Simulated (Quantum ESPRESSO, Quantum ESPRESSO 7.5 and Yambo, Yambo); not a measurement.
## Diamond (Fd-3m, 2 atoms a cell): Bethe-Salpeter spectra with Yambo

Aim: follow the lowest exciton of Diamond (Fd-3m, 2 atoms a cell) as the mesh is refined.

Calculated with Quantum ESPRESSO 7.5 and Yambo 5.3.0; PBE and many-body steps on it, plane waves.

**1. Set-up**

Symmetry: Fd-3m, No. 227, cubic system. Conventional cell: a = 3.567 Å, b = 3.567 Å, c = 3.567 Å, α = 90.00°, β = 90.00°, γ = 90.00°. Nearest to C lie 4 C at 1.54 Å.

The cell and positions come from the Crystallography Open Database and are kept as given unless a step says otherwise.

**2. Empty states on the mesh, 8×8×8 mesh, 51 bands**

This step: Quantum ESPRESSO 7.5; DFT, PBE, plane waves, norm-conserving pseudopotentials.

The sums over transitions need many empty states on a uniform mesh; this step solves for them.

Contents of pw.in:

```
&control
  calculation = 'nscf'
  prefix = 'x'
  outdir = 'o'
  pseudo_dir = 'pseudo'
/
&system
  ibrav = 0
  nat = 2
  ntyp = 1
  ecutwfc = 74.0
  nbnd = 51
  force_symmorphic = .true.
/
&electrons
  conv_thr = 1e-9
  electron_maxstep = 80
  diago_full_acc = .true.
  diago_thr_init = 5e-6
/
ATOMIC_SPECIES
  C 12.011 C.upf
CELL_PARAMETERS angstrom
  -0.0000000000 1.7833700000 1.7833700000
  1.7833700000 -0.0000000000 1.7833700000
  1.7833700000 1.7833700000 0.0000000000
ATOMIC_POSITIONS crystal
  C 0.0000000000 0.0000000000 0.0000000000
  C 0.2500000000 0.2500000000 0.2500000000
K_POINTS automatic
  8 8 8 0 0 0
```

On the command line:

```
> OMP_NUM_THREADS=1 mpirun -n 4 pw.x -nk 4 -in pw.in > pw.out
```

What it wrote:

```text
Program PWSCF v.7.5 starts

     This program is part of the open-source Quantum ESPRESSO suite
     for quantum simulation of materials; please cite
         "P. Giannozzi et al., J. Phys.:Condens. Matter 21 395502 (2009);
         "P. Giannozzi et al., J. Phys.:Condens. Matter 29 465901 (2017);
         "P. Giannozzi et al., J. Chem. Phys. 152 154105 (2020);
     in publications or presentations arising from this work. More details at

     Atomic positions and unit cell read from directory:
     o/x.save/

     Message from routine setup:
[...]
131.7912 131.7912 133.7936

          k = 0.1768 0.1768-0.1768 (   821 PWs)   bands (ev):

[...]
106.1719 108.8279 108.8279 109.2697 112.1956 112.1956 114.3893 120.4040
   120.4040 121.3645 123.1816 129.8644 129.8644 132.3577 132.3577 133.0249
   139.4628 140.4254 140.4254

          k = 0.2652 0.2652-0.2652 (   820 PWs)   bands (ev):

     [... further k-points ...]

     highest occupied, lowest unoccupied level (ev):    13.3585   17.5486

     XML data file, pseudopotentials, collected wavefunctions

=------------------------------------------------------------------------------=
   JOB DONE.
=------------------------------------------------------------------------------=
```

The job ended after 2.9 s (4 MPI ranks of Arm Neoverse V1, shared host; peak memory 0.18 GiB; 11 s of CPU time).

This step gave:

| Item | Value |
| --- | --- |
| gap | 4.190 eV |
| k of the valence top | 0, 0, 0 |
| k of the conduction bottom | 0, 0.375, 0.375 |
| least direct gap | 5.626 eV |
| k points computed | 29 |
| lowest point of the top converged band, above the valence top | 119.3426 eV |

On this mesh the gap is 4.190 eV.

The density comes from a self-consistent run that is not shown.

**3. Conversion and set-up**

This step: Yambo 5.3.0; conversion and set-up on PBE, plane waves, norm-conserving pseudopotentials.

The states are converted to the many-body program's format and the q mesh is built.

On the command line:

```
> (cd o/x.save; p2y > p2y.log; mv SAVE ../..); yambo > setup.log
```

What it wrote:

```text
 Yambo, version 5.3.0

 [02] CORE Variables Setup
 =========================

  [02.01] Unit cells
  ==================

  Cell kind             :  FCC
  Atoms in the cell     :  C
  number of C  atoms    :  2

  List of atomic masses
  Mass of C     :  12.01100

  List of atomic coordinates    : [cc]
  C1       :  0.000000  0.000000  0.000000  order 1
  C2       :  1.685040  1.685040  1.685040  order 2

  Alat factors          :  3.370081  3.370081  3.370081 [a.u.]
  Direct lattice volume :  76.55102 [a.u.]
  Direct lattice vectors:  A[ 1 ]  A[ 2 ]  A[ 3 ]
[...]
Q [ 1]         [rlu]:  0.000000  0.000000  0.000000
 Q [ 2]         [rlu]: -0.21107E-16 -0.21107E-16  0.12500
 Q [ 3]         [rlu]:  0.24465E-17  0.24465E-17  0.25000
[...]
Q [ 8]         [rlu]:  0.24465E-17  0.12500      0.37500
 Q [ 9]         [rlu]:  0.26352E-18  0.12500      0.50000
 Q [10]         [rlu]:  0.84430E-16  0.12500     -0.37500
     [... 17 further rows ...]
 Q [28]         [rlu]:  0.125000 -0.500000 -0.375000
 Q [29]         [rlu]:  0.250000 -0.500000 -0.250000

  [03.01] X indexes
  =================

   [03.01.01] Sigma indexes
   ========================

 [06] Game Over & Game summary
```

Hardware: 1 MPI rank.

**4. Screening and self-energy, 8×8×8 mesh, 51 bands, screening to 210.9 eV**

G0W0 replaces the xc potential by the self-energy, built once from these orbitals. Only a window of levels is corrected, while the sums run over the empty bands that the input names.

This step: G0W0 on PBE, plane waves, norm-conserving pseudopotentials.

Contents of gw1.in:

```
HF_and_locXC
gw0
dyson
ppa
em1d
rim_cut
RandQpts= 1000000
RandGvec= 1 RL
EXXRLvcs= 74 Ry
VXCRLvcs= 296 Ry
Chimod= "HARTREE"
% BndsRnXp
 1 | 51 |
%
NGsBlkXp= 15.5 Ry
% LongDrXp
 1 | 1 | 1 |
%
% GbndRnge
 1 | 51 |
%
DysSolver= "n"
ExtendOut
PPAPntXp= 27.21138 eV
% QPkrange
 1 | 29 | 2 | 6 |
%
```

On the command line:

```
> OMP_NUM_THREADS=1 mpirun -n 4 yambo -F gw1.in -J gw1 -C gw1 > gw1.log
```

What it wrote:

```text
 Yambo, version 5.3.0

 [02] CORE Variables Setup
 =========================

  [... cell, symmetries and grids as in the set-up ...]

  [02.05] Energies & Occupations
  ==============================

  [X] === General ===
  [X] Electronic Temperature                        :  0.000000  0.000000 [eV K]
  [X] Bosonic    Temperature                        :  0.000000  0.000000 [eV K]
  [X] Finite Temperature mode                       : no
  [X] El. density                                   :  0.70524E+24 [cm-3]
[...]
Sx RL components                                 :   893

   QP @ state[ 1 ] K range                          :   1  29
   QP @ state[ 1 ] b range                          :   2   6
   GF energies kind                                 : Perdew, Burke & Ernzerhof(X)+Perdew, Burke & Ernzerhof(C)
   GF WF`s kind                                     : Perdew, Burke & Ernzerhof(X)+Perdew, Burke & Ernzerhof(C)
   Xs energies kind                                 : Perdew, Burke & Ernzerhof(X)+Perdew, Burke & Ernzerhof(C)
   Xs WF`s kind                                     : Perdew, Burke & Ernzerhof(X)+Perdew, Burke & Ernzerhof(C)

 [11] Game Over & Game summary
```

Numbers from this step:

```yaml
g0w0_gap_on_the_mesh: 5.431 eV
starting_gap_on_the_mesh: 4.190 eV
k_of_the_valence_top: 0, 0, 0
k_of_the_conduction_bottom: 0, 0.375, 0.375
least_direct_g0w0_gap_on_the_computed_points: 7.370 eV
```

The gap on the mesh goes from 4.19 eV to 5.43 eV, a correction of +1.24 eV.

The gap opens by 1.240 eV; the next steps shift the empty bands rigidly by 1.744 eV, the correction at the start's least direct gap.

**5. Excitons**

Light makes an electron and a hole together. The Bethe-Salpeter equation adds their screened attraction and their exchange, in a window of bands around the gap.

This step: Bethe-Salpeter equation on PBE with a scissors shift, plane waves, norm-conserving pseudopotentials.

Contents of bse3.in:

```
optics
bss
bse
em1s
dipoles
rim_cut
RandQpts= 1000000
RandGvec= 1 RL
Chimod= "HARTREE"
BSKmod= "SEX"
BSEmod= "resonant"
BSSmod= "d"
BSENGexx= 30 Ry
BSENGBlk= 6 Ry
% BSEQptR
 1 | 1 |
%
% BSEBands
 2 | 8 |
%
% BEnRange
 0 | 12 | eV
%
% BDmRange
 0.1 | 0.1 | eV
%
BEnSteps= 121
% BLongDir
 1 | 0 | 0 |
%
% BndsRnXs
 1 | 25 |
%
NGsBlkXs= 6 Ry
% LongDrXs
 1 | 1 | 1 |
%
% KfnQP_E
 1.744 | 1.0 | 1.0 |
%
WRbsWF
```

On the command line:

```
> OMP_NUM_THREADS=1 mpirun -n 4 yambo -F bse3.in -J bse3 -C bse3 > bse3.log
```

What it wrote:

```text
 Yambo, version 5.3.0

 [02] CORE Variables Setup
 =========================

  [... cell, symmetries and grids as in the set-up ...]

  [02.05] Energies & Occupations
  ==============================

  [X] === General ===
  [X] Electronic Temperature                        :  0.000000  0.000000 [eV K]
  [X] Bosonic    Temperature                        :  0.000000  0.000000 [eV K]
  [X] Finite Temperature mode                       : no
  [X] El. density                                   :  0.70524E+24 [cm-3]
  [X] Fermi Level                                   :  13.35851 [eV]

  [X] === Gaps and Widths ===
  [X] Conduction Band Min                           :  4.190041 [eV]
  [X] Valence Band Max                              :  0.000000 [eV]
  [X] Filled Bands                                  :   4
  [X] Empty Bands                                   :    5   51
  [X] Direct Gap                                    :  5.625541 [eV]
  [X] Direct Gap localized at k                     :  1
  [X] Indirect Gap                                  :  4.190041 [eV]
  [X] Indirect Gap between kpts                     :   1  18
  [X] Last valence band width                       :  8.331933 [eV]
  [X] 1st conduction band width                     :  6.494492 [eV]

 [03] Transferred momenta grid and indexing
 ==========================================

 [BZ sampling] Q-grid is User defined and/or read from the database

 IBZ Q-points                                      :  29
 BZ  Q-points                                      :   512

 K/Q-points units:
 rlu = crystal or reduced units; cc = cartesian coordinates; iku = interal k-units

 Q [ 1]         [rlu]:  0.000000  0.000000  0.000000
 Q [ 2]         [rlu]: -0.21107E-16 -0.21107E-16  0.12500
 Q [ 3]         [rlu]:  0.24465E-17  0.24465E-17  0.25000
 Q [ 4]         [rlu]: -0.17551E-17 -0.17551E-17  0.37500
 Q [ 5]         [rlu]:  0.84430E-16  0.84430E-16 -0.50000
 Q [ 6]         [rlu]: -0.73783E-17  0.12500      0.12500
 Q [ 7]         [rlu]: -0.62203E-17  0.12500      0.25000
 Q [ 8]         [rlu]:  0.24465E-17  0.12500      0.37500
 Q [ 9]         [rlu]:  0.26352E-18  0.12500      0.50000
 Q [10]         [rlu]:  0.84430E-16  0.12500     -0.37500
     [... 17 further rows ...]
 Q [28]         [rlu]:  0.125000 -0.500000 -0.375000
 Q [29]         [rlu]:  0.250000 -0.500000 -0.250000

  [03.01] X + BSE indexes
  =======================

   [03.01.01] Sigma indexes
   ========================

 [04] Coloumb potential Random Integration (RIM)
 ===============================================

  [04.01] RIM initialization
  ==========================

  * Diagonal components only detected *

  8 x (sBL volume)        :  0.050630 [a.u.]
  sBZ random points       :  1000000
  Points outside the sBZ  :   7999624
  RL volume               :  3.240325 [a.u.]
  Integrated volume       :  3.240478 [a.u.]

  [04.02] RIM integrals
  =====================

  Gamma point sphere radius             :  0.067105 [a.u.]
  Points outside the sphere             :   799635
  [Int_sBZ(q=0) 1/q^2]*(Vol_sBZ)^(-1/3) =:  7.763403
                                 should be <:  7.795600

  Summary of Coulomb integrals for non-metallic bands |Q|[au] RIM/Bare

  Q [1] 0.100000E-4 0.995870 * Q [2] 0.201827 1.065375
  Q [6] 0.233050 1.063960 * Q [12] 0.329583 1.025361
  Q [7] 0.386470 1.019334 * Q [3] 0.403655 1.016906
  Q [13] 0.466100 1.013461 * Q [11] 0.507921 1.010271
  Q [22] 0.521116 1.010384 * Q [8] 0.570854 1.008637
  Q [4] 0.605482 1.007625 * Q [14] 0.605482 1.007811
[...]
Q [27] 0.840275 1.003715 * Q [24] 0.871994 1.003414
  Q [26] 0.895046 1.003562 * Q [21] 0.932201 1.003087
  Q [28] 0.960891 1.002912 * Q [20] 0.988748 1.002677
  Q [29] 1.042232 1.002479

 [WARNING] [Xs] User bands 1-25 break level degeneracy

 [WARNING] [BS] User bands 2-8 break level degeneracy

 [05] External/Internal QP corrections
 =====================================

 [QP_apply] Action to be applied: USER defined scissor

  [05.01]  QP corrections report
[...]
[K+QP] Fermi Level                                :  0.000000 [eV]

  [K+QP] === Gaps and Widths ===
  [K+QP] Conduction Band Min                        :  5.934041 [eV]
  [K+QP] Valence Band Max                           :  0.000000 [eV]
  [K+QP] Filled Bands                               :   4
  [K+QP] Empty Bands                                :    5   51
  [K+QP] Direct Gap                                 :  7.369541 [eV]
  [K+QP] Direct Gap localized at k                  :  1
  [K+QP] Indirect Gap                               :  5.934041 [eV]
  [K+QP] Indirect Gap between kpts                  :   1  18
  [K+QP] Last valence band width                    :  8.331933 [eV]
  [K+QP] 1st conduction band width                  :  6.494492 [eV]

  [coarse-grid] Minimum Bare Gap        [ev]:  4.190041
  [coarse-grid] Minimum Gap Correction  [ev]:  1.744000

  Eqp @ K [ 1]
   -21.4889    -0.550487E-8 -0.304848E-8   0.00000      7.36954      7.36954      7.36954      15.0733
  Eqp @ K [ 2]
  -21.05697  -2.41453  -0.65301  -0.65301   8.22908   8.22908   8.65768  15.44032
  Eqp @ K [ 3]
  -19.77448  -6.59651  -1.75079  -1.75079   9.57560   9.57560   9.93221  16.38085
  Eqp @ K [ 4]
  -17.70876 -10.68305  -2.53732  -2.53732  10.18275  10.18275  10.48738  17.21938
  Eqp @ K [ 5]
  -15.71279 -13.38688  -2.81125  -2.81125  10.26133  10.26133  10.63904  17.45825
  Eqp @ K [ 6]
  -20.91323  -1.72728  -1.72728  -1.32479   6.96338   9.58602   9.58602  15.07151
  Eqp @ K [ 7]
  -19.91451  -5.09273  -2.88111  -2.03420   7.62416  11.12233  11.20659  14.64425
  Eqp @ K [ 8]
  -18.10306  -9.12339  -3.53253  -3.20397   8.80094  11.85918  11.88274  15.26591
  Eqp @ K [ 9]
  -15.76985 -12.56615  -4.15872  -3.53525   9.41866  11.61464  12.06897  16.94812

 [06] Dipoles
 ============

  [06.01] Setup: observables and procedures
  =========================================

  [WARNING] [r,Vnl^pseudo] included in position and velocity dipoles.

  [WARNING] In case H contains other non local terms, these are neglected

 [07] Static Dielectric Matrix
 =============================

 [WR./bse3//ndb.em1s]------------------------------------------------------------
  Brillouin Zone Q/K grids (IBZ/BZ)                :    29   512    29   512
  RL vectors                                       :  1211 [WF]
  Coulomb cutoff potential                         : none
  Electronic Temperature                           :  0.000000 [K]
  Bosonic    Temperature                           :  0.000000 [K]
  Static diel. fun.  energies                      : Perdew, Burke & Ernzerhof(X)+Perdew, Burke & Ernzerhof(C)
  wavefunctions                                    : Perdew, Burke & Ernzerhof(X)+Perdew, Burke & Ernzerhof(C)
  Global Gauge                                     : length
  X matrix size                                    :  27
  X band range                                     :   1  25
  X e/h energy range                               : -1.000000 -1.000000 [eV]
  X Time ordering                                  : T
  X Hxc Kernel                                     : HARTREE
  X Drude frequency                                :  0.000000  0.000000
  X poles                                          :  100.0000 [o/o]
  RL vectors in the sum                            :  1211
  [r,Vnl] included                                 : yes
  Field direction                                  :  0.577350E-5  0.577350E-5  0.577350E-5
  BZ energy Double Grid                            : no
  BZ energy DbGd points                            : 0
  BZ Q point size factor                           : -1.000000
  X Optical Averaged directions                    : none

 [08] Bethe Salpeter Equation driver
 ===================================

  [08.01] Bethe Salpeter Equation @q1
  ===================================

   [08.01.01] Transition pre-analysis @q1
   ======================================

   [08.01.02] Transition Groups build-up @q1
   =========================================

   [BSK] Transition groups (total):   58
   [BSK] Size (resonant):   6144
   [BSK]         (total):   6144
   [BSK] N. of matrices :  1

   [08.01.03] Loading Dipoles @q1
   ==============================

   [08.01.04] Independent Particles properties @q1
   ===============================================

   ==========================================================

   [BSE] Exchange components :  229
   [BSE] Correlation components :   27  229

    [08.01.05.01] Screened interaction header I/O
    =============================================

    [08.01.05.02] Main kernel loop
    ==============================

    [08.01.05.03] Wave-Function Phases
    ==================================

    [BSE] WF phases found       :  74.97947 [o/o]

   [08.01.06] BSE solver(s) @q1
   ============================

   [08.01.07] Diago Solver @q1
   ===========================

 [11] Game Over & Game summary
```

Hardware: 4 MPI ranks.

This step gave:

```yaml
transitions_in_the_window: 6144
direct_gap_of_the_transition_levels: 7.370 eV
lowest_state: 7.010 eV
first_strong_exciton_over_a_fiftieth_of_the_strongest_listed: 7.013 eV
binding_of_the_lowest_state_below_the_direct_gap: 0.3593 eV
coulomb_term_of_one_mesh_cell: 0.3927 eV
```

The binding is 0.91 times the screened Coulomb term of one mesh cell (0.39 eV), so it is not shown settled.

The lowest state lies at 7.010 eV, 0.359 eV under the direct gap.

Lines within 3 meV are set at the lowest of them, and the highest group, which the list may cut short, is left out. Exciton lines, with heights relative to the strongest:

```
position (eV)  lines merged  strength, relative
        7.010             6                  33
        7.018             2                 0.0
        7.033             1                 0.0
        7.929             2                 0.0
        7.939             3                 0.0
        7.957             1                 0.0
        8.290             3                 100
        8.297             3                 0.0
```

The ε₂ has structure finer than the step of the table below, so its rows give means over 0.5 eV, whole bins alone (the curve runs from 0 to 12 eV). Peaks (eV: height): BSE 7.00: 6.54, 8.30: 21.0, 10.00: 20.3, 10.90: 19.0, 11.30: 30.4, 11.80: 35.4; no electron-hole interaction 7.40: 3.39, 8.90: 8.95, 9.30: 7.00, 10.50: 9.79, 11.30: 9.02, 11.80: 14.4.

Field along x; broadening 0.1 eV; transition window only. Limits: finite bands, cutoff and mesh; exciton not shown settled in the k mesh. The ε₂ by photon energy; means over each step:

```csv
photon energy (eV),BSE,no electron-hole interaction
0.5,0.0238,0.0176
1.0,0.0264,0.0193
1.5,0.0296,0.0212
2.0,0.0333,0.0235
2.5,0.0379,0.0262
3.0,0.0436,0.0295
3.5,0.0509,0.0335
4.0,0.0605,0.0386
4.5,0.0738,0.0452
5.0,0.0932,0.0541
5.5,0.125,0.0672
6.0,0.193,0.0891
6.5,0.496,0.140
7.0,3.27,0.559
7.5,0.960,1.66
8.0,4.92,0.479
8.5,10.0,2.89
9.0,5.20,5.75
9.5,3.33,3.57
10.0,13.5,1.77
10.5,9.15,7.15
11.0,17.5,5.06
11.5,19.9,8.12
```

The program warns that the window of bands cuts a degenerate level, which breaks the symmetry of states and spectrum.

[end of part 1 of 4]

[Paths, hosts, dates, memory and timing lines, banners, echoed tables and standing remarks are left out of the program output.]

[Logs are printed without paths, hosts, clocks, repeated set-up lines and the standing remarks that a program may print on its own settings, such as how far it seeks lower states.]

[Runs of the session that timed out or met a known fault of the program may be left out.]

[Hosts, paths, dates, database ids (printed as entryN), source tags and the programs' standing remarks are cut or masked in the printed files.]
